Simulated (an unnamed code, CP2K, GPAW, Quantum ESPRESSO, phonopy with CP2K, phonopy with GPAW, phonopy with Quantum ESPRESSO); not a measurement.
# GeTe3Pb (Pm-3m): zone-centre modes from displaced atoms

Wanted: relaxed cell and Γ modes of GeTe3Pb (Pm-3m), from more than one program.

Program: the unnamed code. Level of theory: DFT LDA, scalar-relativistic, plane waves, PAW (first level). Results are calculated unless marked as measured.

The structure was built from a prototype and need not be the compound's stable phase.

### 1. Starting point

It takes space group Pm-3m (No. 221, cubic). The conventional cell has a = 5.316 Å, b = 5.316 Å, c = 5.316 Å, α = 90.00°, β = 90.00°, γ = 90.00°. Pb has 12 Te at 3.76 Å nearest. Nearest to Ge lie 6 Te at 2.66 Å. Nearest to Te lie 2 Ge at 2.66 Å. Farther neighbours and most contacts between anions are not listed.

### 2. A probe with smearing

A cheap run with smearing and empty bands tells whether the crystal has a gap, which sets the smearing width and the k meshes later on.

Contents of input.yaml:

```yaml
crystal:
  lattice:
    - [5.3156, 0.0, 0.0]
    - [0.0, 5.3156, 0.0]
    - [0.0, 0.0, 5.3156]
  atoms:
    - { symbol: Pb, position: [0.0, 0.0, 0.0] }
    - { symbol: Ge, position: [0.5, 0.5, 0.5] }
    - { symbol: Te, position: [0.5, 0.5, 0.0] }
    - { symbol: Te, position: [0.5, 0.0, 0.5] }
    - { symbol: Te, position: [0.0, 0.5, 0.5] }
kpoints:
  mp_grid: { grid: [4, 4, 4] }
hamiltonian:
  xc: lda
scf:
  occupations: { method: gaussian, width: 0.1 }
output:
  forces: true
  stress: true
  eigenvalues: true
```

Run with:

```console
dft run input.yaml --threads 2 --pin off --max-ram 5120MiB --backend cpu --events-out ev --progress --plain --runs-dir out
```

Numbers of over 12 decimals in the logs are rounded to 6 here.

Log:

```text
Engine: dft, aarch64-unknown-linux-gnu
Pseudopotentials: kind: paw
Pseudopotential: Pb, paw, valence charge 14, recommended cutoff 420 eV (normal), Pb.paw
Pseudopotential: Ge, paw, valence charge 14, recommended cutoff 420 eV (normal), Ge.paw
Pseudopotential: Te, paw, valence charge 16, recommended cutoff 420 eV (normal), Te.paw
Functional definition: SPW92
  exchange = slater_x
  correlation = pw_c
Crystal: 5 atoms, lattice volume = 150.195 Å³
Basis set: ecut = 420 eV, 2945 PW (Γ)
Bands: 46, of which v1, the nominal top of the filled ones, is band 38 counted from 1 (37 counted from 0)
Symmetry: 48 space group operations
Space group: Pm-3m (ITA 221), of the structure as read, at distance tolerance 5.3e-5 Å
k-points: 10 of 64
Non-local potential: Pb, projectors of the file, l = 0: 2, l = 1: 2, l = 2: 2, l = 3: 2
Non-local potential: Ge, projectors of the file, l = 0: 2, l = 1: 2, l = 2: 3, l = 3: 1
[...]
--- Forces (eV/Å), atoms counted from 1 ---
  atom   1  Pb    -0.00000000     0.00000000     0.00000000
  atom   2  Ge     0.00000000    -0.00000000     0.00000000
  atom   3  Te     0.00000000    -0.00000000    -0.00000000
  atom   4  Te     0.00000000    -0.00000000     0.00000000
  atom   5  Te     0.00000000    -0.00000000    -0.00000000
  max |Σ_I F_I| component: 6.72e-29 eV/Å
--- Stress (GPa, compression-positive) ---
        0.459565       0.000000       0.000000
        0.000000       0.459565      -0.000000
        0.000000      -0.000000       0.459565
  P = ⅓ Tr σ = 0.4596 GPa (4.596 kbar)
--- Band table (eV; the first three rows and the last of 10) ---
  k-point 0: bands = [... 34 lower, 7.6430, 7.6430, 8.1675, 8.1675, 8.1675, 12.0713, 12.0713, 12.0713, ... 3 higher]
  k-point 1: bands = [... 34 lower, 7.1828, 7.8169, 8.1490, 8.1490, 8.4435, 10.6658, 11.4543, 11.4543, ... 3 higher]
  k-point 2: bands = [... 34 lower, 7.4384, 7.5288, 8.3576, 8.3576, 8.7696, 10.3891, 10.8841, 10.8841, ... 3 higher]
  k-point 9: bands = [... 34 lower, 8.4142, 9.8796, 9.8796, 9.8796, 10.1859, 10.1859, 10.1859, 11.4819, ... 3 higher]
[key lines of the parts left out:]
SCF converged after 7 iterations
Free energy (F): -36298.333185 eV
Fermi energy:    8.954197 eV
```

Elapsed: 2.3 s, on 2 threads of Arm Neoverse V1, shared host; peak memory 0.43 GiB; 4.3 s of CPU time.

Numbers from this step:

* pressure: 0.4596 GPa
* volume per atom: 30.04 Å³
* gap on the k-mesh: 0 eV

No gap opens on this mesh, so smearing is kept; the start stands at 0.46 GPa.

### 3. Relaxing the cell and atoms

Harmonic phonons need atoms free of forces, and the cell at zero pressure is wanted, so the reference level first brings cell and atoms to rest.

input.yaml: that of step 2 with these lines changed.

```diff
@@ -12,3 +12,3 @@
 kpoints:
-  mp_grid: { grid: [4, 4, 4] }
+  mp_grid: { grid: [6, 6, 6] }
 hamiltonian:
@@ -21 +21,10 @@
   eigenvalues: true
+  write_density: true
+  write_potential: true
+  elf: true
+  volumetric_format: npy
+relax:
+  adjacent_minimum: "off"
+  f_tol: 0.005
+  max_steps: 80
+  cell: { stress_tol: 0.05 }
```

Log:

```text
[...]
Crystal: 5 atoms, lattice volume = 150.195 Å³
Basis set: ecut = 420 eV, 2945 PW (Γ)
Bands: 46, of which v1, the nominal top of the filled ones, is band 38 counted from 1 (37 counted from 0)
Symmetry: 48 space group operations
[...]
k-points: 20 of 216
[...]
SCF iter   1: F=—  HF=-36298.564674 eV  |F-HF|=—  |Δ(HF+E_count)|=         —  Δρ=5.15e-3  dr2=2.38e-2  ethr=1.77e-3  ⟨swp⟩=7.7  Hψ=3967  notcnv=0  defer=3
[...]
SCF iter   8: F=-36298.554330 eV  HF=-36298.554330 eV  |F-HF|=7.46e-9  |Δ(HF+E_count)|=   1.88e-8  Δρ=2.52e-6  dr2=1.31e-8  ethr=1.32e-10  ⟨swp⟩=14.6  Hψ=6595  notcnv=0
SCF 1 converged in 8 iterations: F = -36298.554330 eV  dr2 = 1.31e-8
[...]
relax step   1: F+E_penalty+E_count = -36298.55433044 eV  Δ(F+E_penalty+E_count) = +0.000e0 eV  max|allowed force component| = 2.850e-29 eV/Å  Δτ_max = 0.0000 Å  P = +0.084 GPa  Ω = 150.195 Å³  (8 SCF iters, dr2 threshold 1.00e-7 eV, accepted)
[...]
relax step   2: F+E_penalty+E_count = -36298.55432872 eV  Δ(F+E_penalty+E_count) = +1.721e-6 eV  max|allowed force component| = 3.366e-30 eV/Å  Δτ_max = 0.0000 Å  P = -0.017 GPa  Ω = 150.499 Å³  energy of the carried Pulay correction = -6.444e-5 eV  (5 SCF iters, dr2 threshold 1.75e-8 eV, accepted)
[...]
relax step   3: F+E_penalty+E_count = -36298.55438472 eV  Δ(F+E_penalty+E_count) = -5.600e-5 eV  max|allowed force component| = 4.260e-30 eV/Å  Δτ_max = 0.0000 Å  P = -0.017 GPa  Ω = 150.499 Å³  stress off target by 1.73e-2 GPa  SCF on the basis re-selected at this cell (its energy is not comparable with the rows above)  (5 SCF iters)
basis re-selected at this cell: Δ(F+E_penalty+E_count) = -5.600e-5 eV, ΔP = -0.000 GPa vs the last step (what re-selecting the basis moved, of the pressure what is left beyond the Pulay correction that the steps carried, after the strain that the cell walked since its last selection, with what the two solves' SCF thresholds leave and, on support functions, any second-order correction that the steps lacked; it is no m [...]
SCF converged after 5 iterations
Free energy (F): -36298.554385 eV
[...]
Internal energy: -36298.536797 eV  (E = F + TS)
E sigma→0 (E₀):  -36298.545591 eV
Entropy (-TS):   -0.017587 eV (-3.517 meV/atom)
Fermi energy:    9.064662 eV
[...]
--- Stress (GPa, compression-positive) ---
       -0.017319      -0.000000       0.000000
       -0.000000      -0.017319       0.000000
        0.000000       0.000000      -0.017319
  P = ⅓ Tr σ = -0.0173 GPa (-0.173 kbar)
--- Band table (eV; the first three rows and the last of 20) ---
  k-point 0: bands = [... 34 lower, 7.6117, 7.6117, 8.0827, 8.0827, 8.0827, 12.0261, 12.0261, 12.0261, ... 4 higher]
  k-point 1: bands = [... 34 lower, 7.4089, 7.8996, 7.9989, 8.0256, 8.0256, 11.2609, 11.7029, 11.7029, ... 4 higher]
  k-point 2: bands = [... 34 lower, 6.8551, 7.5873, 8.1715, 8.1715, 8.9281, 10.0023, 11.1301, 11.1301, ... 4 higher]
  k-point 19: bands = [... 34 lower, 8.4051, 9.7792, 9.7792, 9.7792, 10.2615, 10.2615, 10.2615, 11.5049, ... 4 higher]
--- Relaxed structure (2 steps of the walk, 2 accepted, 1 SCFs on fresh bases) ---
  F+E_penalty+E_count = -36298.55438472 eV   max|allowed force component| = 4.260e-30 eV/Å   (the final SCF, on the basis selected at the relaxed cell)
  cell:  # Å, volume = 150.4994 Å³
    - [5.319183, 0, 0.0]
    - [0, 5.319183, 0.0]
    - [0.0, 0.0, 5.319183]
  atoms:
    - { symbol: Pb, position: [0, 0, 0] }
    - { symbol: Ge, position: [0.5, 0.5, 0.5] }
    - { symbol: Te, position: [0.5, 0.5, 0] }
    - { symbol: Te, position: [0.5, 0, 0.5] }
    - { symbol: Te, position: [0, 0.5, 0.5] }
```

Wall time 14 s (2 threads); peak memory 0.48 GiB.

Little changed from the start: no atom moved by 0.005 Å and no cell edge by 0.1 %.

Worked out from the results:

| Property | Result |
| --- | --- |
| pressure | -0.01732 GPa |
| volume per atom | 30.10 Å³ |

### 4. Tight relaxation

Linear response wants forces and stress near zero, so the relaxation is tightened. Mesh or smearing change with it, which can move the cell a little.

Contents of input.yaml:

```yaml
crystal:
  lattice:
    - [5.3191830559, 0.0, 0.0]
    - [0.0, 5.3191830559, 0.0]
    - [0.0, 0.0, 5.3191830559]
  atoms:
    - { symbol: Pb, position: [0.0, 0.0, 0.0] }
    - { symbol: Ge, position: [0.5, 0.5, 0.5] }
    - { symbol: Te, position: [0.5, 0.5, 0.0] }
    - { symbol: Te, position: [0.5, 0.0, 0.5] }
    - { symbol: Te, position: [0.0, 0.5, 0.5] }
kpoints:
  mp_grid: { grid: [6, 6, 6] }
hamiltonian:
  xc: lda
scf:
  occupations: { method: methfessel_paxton, width: 0.15 }
output:
  forces: true
  stress: true
  eigenvalues: true
relax:
  adjacent_minimum: "off"
  f_tol: 0.001
  max_steps: 60
  cell: { stress_tol: 0.01 }
```

Log:

```text
[...]
Crystal: 5 atoms, lattice volume = 150.499 Å³
Basis set: ecut = 420 eV, 2945 PW (Γ)
Bands: 46, of which v1, the nominal top of the filled ones, is band 38 counted from 1 (37 counted from 0)
Symmetry: 48 space group operations
[...]
k-points: 20 of 216
[...]
SCF iter   1: F=—  HF=-36298.556664 eV  |F-HF|=—  |Δ(HF+E_count)|=         —  Δρ=5.15e-3  dr2=2.42e-2  ethr=1.77e-3  ⟨swp⟩=7.8  Hψ=3935  notcnv=0
[...]
SCF iter   8: F=-36298.546020 eV  HF=-36298.546020 eV  |F-HF|=8.88e-9  |Δ(HF+E_count)|=   1.98e-8  S|Δr|=    0.00e0  Δρ=2.68e-6  dr2=1.44e-8  ethr=1.32e-10  ⟨swp⟩=10.2  Hψ=3971  notcnv=0
SCF 1 converged in 8 iterations: F = -36298.546020 eV  dr2 = 1.44e-8
[...]
relax step   1: F+E_penalty+E_count = -36298.54602028 eV  Δ(F+E_penalty+E_count) = +0.000e0 eV  max|allowed force component| = 1.888e-29 eV/Å  Δτ_max = 0.0000 Å  P = -0.019 GPa  Ω = 150.499 Å³  (8 SCF iters, dr2 threshold 1.00e-7 eV, accepted)
[...]
relax step   2: F+E_penalty+E_count = -36298.54603806 eV  Δ(F+E_penalty+E_count) = -1.778e-5 eV  max|allowed force component| = 1.630e-29 eV/Å  Δτ_max = 0.0000 Å  P = +0.004 GPa  Ω = 150.431 Å³  energy of the carried Pulay correction = +1.454e-5 eV  (4 SCF iters, dr2 threshold 8.90e-10 eV, accepted)
[...]
relax step   3: F+E_penalty+E_count = -36298.54603806 eV  Δ(F+E_penalty+E_count) = -1.528e-10 eV  max|allowed force component| = 2.861e-29 eV/Å  Δτ_max = 0.0000 Å  P = +0.004 GPa  Ω = 150.431 Å³  stress off target by 3.79e-3 GPa  SCF on the basis re-selected at this cell (its energy is not comparable with the rows above)  (6 SCF iters)
[...]
SCF converged after 6 iterations
Stability not checked: this state was not tested for a lower state beside it, because cold or Methfessel-Paxton smearing, or corrected tetrahedra, fill the levels in a way that the test cannot read (fill_not_monotonic; see scf.lower_state_search)
Free energy (F): -36298.546038 eV
[...]
Internal energy: -36298.542870 eV  (E = F + TS)
E sigma→0 (E₀):  -36298.545246 eV
Entropy (-TS):   -0.003168 eV (-0.634 meV/atom)
Fermi energy:    9.077682 eV
[...]
--- Stress (GPa, compression-positive) ---
        0.003788       0.000000       0.000000
        0.000000       0.003788      -0.000000
        0.000000      -0.000000       0.003788
  P = ⅓ Tr σ = 0.0038 GPa (0.038 kbar)
--- Band table (eV; the first three rows and the last of 20) ---
  k-point 0: bands = [... 34 lower, 7.6176, 7.6176, 8.0885, 8.0885, 8.0885, 12.0344, 12.0344, 12.0344, ... 4 higher]
  k-point 1: bands = [... 34 lower, 7.4145, 7.9052, 8.0053, 8.0313, 8.0313, 11.2688, 11.7109, 11.7109, ... 4 higher]
  k-point 2: bands = [... 34 lower, 6.8602, 7.5926, 8.1775, 8.1775, 8.9355, 10.0096, 11.1376, 11.1376, ... 4 higher]
  k-point 19: bands = [... 34 lower, 8.4121, 9.7862, 9.7862, 9.7862, 10.2694, 10.2694, 10.2694, 11.5143, ... 4 higher]
--- Relaxed structure (2 steps of the walk, 2 accepted, 1 SCFs on fresh bases) ---
[...]
cell:  # Å, volume = 150.4308 Å³
    - [5.318374, 0, 0.0]
    - [0, 5.318374, 0]
    - [0.0, 0, 5.318374]
  atoms:
    - { symbol: Pb, position: [0, 0, 0] }
    - { symbol: Ge, position: [0.500000, 0.500000, 0.500000] }
    - { symbol: Te, position: [0.500000, 0.500000, 0] }
    - { symbol: Te, position: [0.500000, 0, 0.500000] }
    - { symbol: Te, position: [0, 0.500000, 0.500000] }
```

Elapsed: 13 s, on 2 threads; peak memory 0.49 GiB; 26 s of CPU time.

Little changed from the start: no atom moved by 0.005 Å and no cell edge by 0.1 %.

Numbers from this step:

| Item | Value |
| --- | --- |
| pressure | 0.003788 GPa |
| volume per atom | 30.09 Å³ |

The pressure is down to 0.004 GPa, small enough for phonons.

### 5. Reference phonons by linear response

Linear response needs no supercell and no finite shift, so it serves as the reference.

Contents of input.yaml:

```yaml
crystal:
  lattice:
    - [5.3183740234, 0.0, 0.0]
    - [0.0, 5.3183740234, 0.0]
    - [0.0, 0.0, 5.3183740234]
  atoms:
    - { symbol: Pb, position: [0.0, 0.0, 0.0] }
    - { symbol: Ge, position: [0.5, 0.5, 0.5] }
    - { symbol: Te, position: [0.5, 0.5, 0.0] }
    - { symbol: Te, position: [0.5, 0.0, 0.5] }
    - { symbol: Te, position: [0.0, 0.5, 0.5] }
kpoints:
  mp_grid: { grid: [6, 6, 6] }
hamiltonian:
  xc: lda
scf:
  occupations: { method: fermi_dirac, width: 0.1 }
output:
  eigenvalues: true
phonons:
  method: dfpt
```

Log:

```text
zone centre: on kpoints.mp_grid the ground state, and the responses unless they are solved on pairs of k-points, stand on 64 of the mesh's 216 k-points, reduced under 8 symmetry operations, with k and −k counted as one. Each operation leaves every solved displacement unchanged or reverses it
[...]
Crystal: 5 atoms, lattice volume = 150.431 Å³
Basis set: ecut = 420 eV, 2945 PW (Γ), exchange–correlation on 72×72×72 points (8 copies of the dense FFT grid, shifted against one another)
Bands: 46, of which v1, the nominal top of the filled ones, is band 38 counted from 1 (37 counted from 0)
Symmetry: 48 space group operations
k-points: 64 of 216 (irreducible under 8 space group operations)
[...]
SCF iter   1: F=—  HF=-36298.605432 eV  |F-HF|=—  |Δ(HF+E_count)|=         —  Δρ=5.14e-3  dr2=2.29e-2  ethr=1.77e-3  ⟨swp⟩=7.5  Hψ=12979  notcnv=0  defer=7
[...]
SCF iter  11: F=-36298.595787 eV  HF=-36298.595787 eV  |F-HF|=7.28e-12  |Δ(HF+E_count)|=    0.00e0  Δρ=4.32e-8  dr2=2.46e-12  ethr=1.00e-12  ⟨swp⟩=6.4  Hψ=13091  notcnv=0
SCF 1 converged in 11 iterations: F = -36298.595787 eV  dr2 = 2.46e-12
[...]
DFPT response loops at Γ: preconditioner auto → Kerker (q_TF=auto, 2.435 Å⁻¹) (partly filled bands, converged f_vac=0.001); β = 1.00, the filter's whole step (`scf.mixing.beta` (0.50) is not read by the response loops under this deck's `scf.mixing.preconditioner`; to damp them name `kerker` or `kerker_dos`, under which they read `scf.mixing.beta`, and type it under 1.00, their step now; both keys bind the ground state too); Broyden in place of MSR1
SCF converged after 11 iterations
Free energy (F): -36298.595787 eV
[...]
Internal energy: -36298.505026 eV  (E = F + TS)
E sigma→0 (E₀):  -36298.550406 eV
Entropy (-TS):   -0.090761 eV (-18.152 meV/atom)
Fermi energy:    9.025644 eV
[...]
--- Band table (eV; the first three rows and the last of 64) ---
  k-point 0: bands = [... 34 lower, 7.6176, 7.6176, 8.0899, 8.0899, 8.0899, 12.0343, 12.0343, 12.0343, ... 4 higher]
  k-point 1: bands = [... 34 lower, 7.4148, 7.9065, 8.0051, 8.0325, 8.0325, 11.2688, 11.7107, 11.7107, ... 4 higher]
  k-point 2: bands = [... 34 lower, 6.8608, 7.5939, 8.1785, 8.1785, 8.9350, 10.0093, 11.1374, 11.1374, ... 4 higher]
  k-point 63: bands = [... 34 lower, 8.4119, 9.7878, 9.7878, 9.7878, 10.2667, 10.2667, 10.2667, 11.5128, ... 4 higher]
--- Phonons (Γ-DFPT): 4 representative perturbations + reference, on 64 of 216 k-points (Σ response iterations 12) ---
  k mesh reduced under 8 symmetry operations, with k and −k counted as one. Each operation leaves every solved displacement unchanged or reverses it
  ASR residual: 9.637e-5 → 0.000e0 eV/Å²; symmetrization residual: 2.274e-5 eV/Å²
  ASR residual per site (eV/Å²): 9.64e-5 8.28e-5 9.58e-5 9.58e-5 9.58e-5
  Γ frequencies (cm⁻¹): -71.15 -71.15 -71.15 -44.42 -44.42 -44.42 -34.39 -34.39 -34.39 0.00 0.00 0.00 180.92 180.92 180.92
  non-analytic LO–TO correction: not included (Born effective charges unavailable; polar crystals: no LO–TO splitting at Γ)
```

The job ended after 2 min (2 threads; peak memory 1.7 GiB; 3.9 min of CPU time).

Numbers from this step:

- sum-rule residual before enforcement: 9.64e-5 eV/Å²
- highest optical zone-centre mode (no LO-TO term): 180.9 cm⁻¹
- lowest optical zone-centre mode: -71.15 cm⁻¹

No LO-TO term; unit eigenvectors of the mass-weighted matrix. Modes at Γ, with each element's share of the kinetic energy (negative means imaginary):

```
mode  frequency (cm⁻¹)  symmetry  Pb %  Ge %  Te %
   1             -71.1       T1u    39     7    54
   2             -71.1       T1u    39     7    54
   3             -71.1       T1u    39     7    54
   4             -44.4       T2u     0     0   100
   5             -44.4       T2u     0     0   100
   6             -44.4       T2u     0     0   100
   7             -34.4       T1u    30    42    28
   8             -34.4       T1u    30    42    28
   9             -34.4       T1u    30    42    28
  10               0.0       T1u    31    11    58
  11               0.0       T1u    31    11    58
  12               0.0       T1u    31    11    58
  13             180.9       T1u     0    40    60
  14             180.9       T1u     0    40    60
  15             180.9       T1u     0    40    60
```

Displacements in mode 1 (-71.1 cm⁻¹), the largest set to 1:
```
Pb1  0.94  0.27  0.21
Ge2  0.67  0.20  0.15
Te3 -1.00 -0.29  0.02
Te4 -1.00  0.03 -0.23
Te5  0.09 -0.29 -0.23
```

Displacements in mode 6 (-44.4 cm⁻¹), the largest set to 1:
```
Pb1  0.00  0.00  0.00
Ge2  0.00  0.00  0.00
Te3  1.00  0.00  0.00
Te4 -1.00  0.00 -0.32
Te5  0.00  0.00  0.32
```

The lowest optical mode at Γ is imaginary, 71i cm⁻¹.

### 6. Displaced cells, Quantum ESPRESSO LDA

At the zone centre all cells move alike, so single atoms of the unit cell are moved, by 0.02 Å along the few directions that symmetry leaves unlike. Plane waves with GBRV ultrasoft potentials: the basis doesn't move with the atoms and converges with the cutoff.

This step: DFT LDA, plane waves, GBRV ultrasoft pseudopotentials (Quantum ESPRESSO 7.5).

Contents of forces.py:

```python
import os
import numpy as np
from ase.io import read, write
from ase.calculators.espresso import Espresso, EspressoProfile
from glob import glob

def calculator(label):
    return Espresso(profile=EspressoProfile(command='mpirun -n 2 pw.x -nk 2', pseudo_dir=os.path.abspath('pseudo')), directory=label,
                    pseudopotentials={'Pb': 'Pb.upf', 'Ge': 'Ge.upf', 'Te': 'Te.upf'}, kpts=(6, 6, 6),
                    input_data=dict(ecutwfc=45.0, ecutrho=270.0, occupations='smearing', smearing='fd', degauss=0.00735, conv_thr=1e-10,
                                    mixing_beta=0.7, electron_maxstep=200, tprnfor=True, tstress=False))

forces = []
for name in sorted(glob('POSCAR-*')):
    atoms = read(name, format='vasp')
    atoms.calc = calculator(name.replace('POSCAR', 'disp'))
    forces.append(atoms.get_forces())
    print(name, 'energy', round(atoms.get_potential_energy(), 6), 'eV  largest force', round(float(abs(forces[-1]).max()), 5), 'eV/A', flush=True)
np.save('forces.npy', np.array(forces))
```

Contents of POSCAR:

```
Pb Ge Te
 1.0000000000000000
     5.3183740233895307   -0.0000000000000000    0.0000000000000000
    -0.0000000000000000    5.3183740233895307    0.0000000000000000
     0.0000000000000000    0.0000000000000000    5.3183740233895307
 Pb  Ge  Te 
   1   1   3
Direct
 -0.0000000000000000  0.0000000000000000  0.0000000000000000
  0.4999999999999999  0.4999999999999999  0.4999999999999999
  0.4999999999999999  0.4999999999999999  0.0000000000000000
  0.4999999999999999 -0.0000000000000000  0.4999999999999999
  0.0000000000000000  0.4999999999999999  0.4999999999999999
```

Contents of displace.py:

```python
import phonopy
from phonopy.interface.calculator import read_crystal_structure, write_supercells_with_displacements

cell, info = read_crystal_structure('POSCAR', interface_mode='vasp')
ph = phonopy.Phonopy(cell, supercell_matrix=[1, 1, 1], primitive_matrix='P')
ph.generate_displacements(distance=0.02)
write_supercells_with_displacements('vasp', ph.supercell, ph.supercells_with_displacements)
ph.save('phonopy_disp.yaml')
print(len(ph.supercells_with_displacements), 'displaced supercells of', len(ph.supercell), 'atoms')
```

Run with:

```console
python displace.py
python forces.py
```

Log:

```text
POSCAR-001 energy -6213.138421 eV  largest force 0.03555 eV/A
POSCAR-002 energy -6213.137537 eV  largest force 0.11789 eV/A
POSCAR-003 energy -6213.137378 eV  largest force 0.12491 eV/A
```

The largest force components lie between 0.036 and 0.12 eV/Å.

(Part 1 of 3 ends here.)

[Host names and launcher messages were left out of these logs when they were recorded.]

[Logs are printed without paths, hosts, clocks, repeated set-up lines and the standing remarks that a program may print on its own settings, such as how far it seeks lower states.]

[Hosts, paths, dates, database ids (printed as entryN), source tags and the programs' standing remarks are cut or masked in the printed files.]
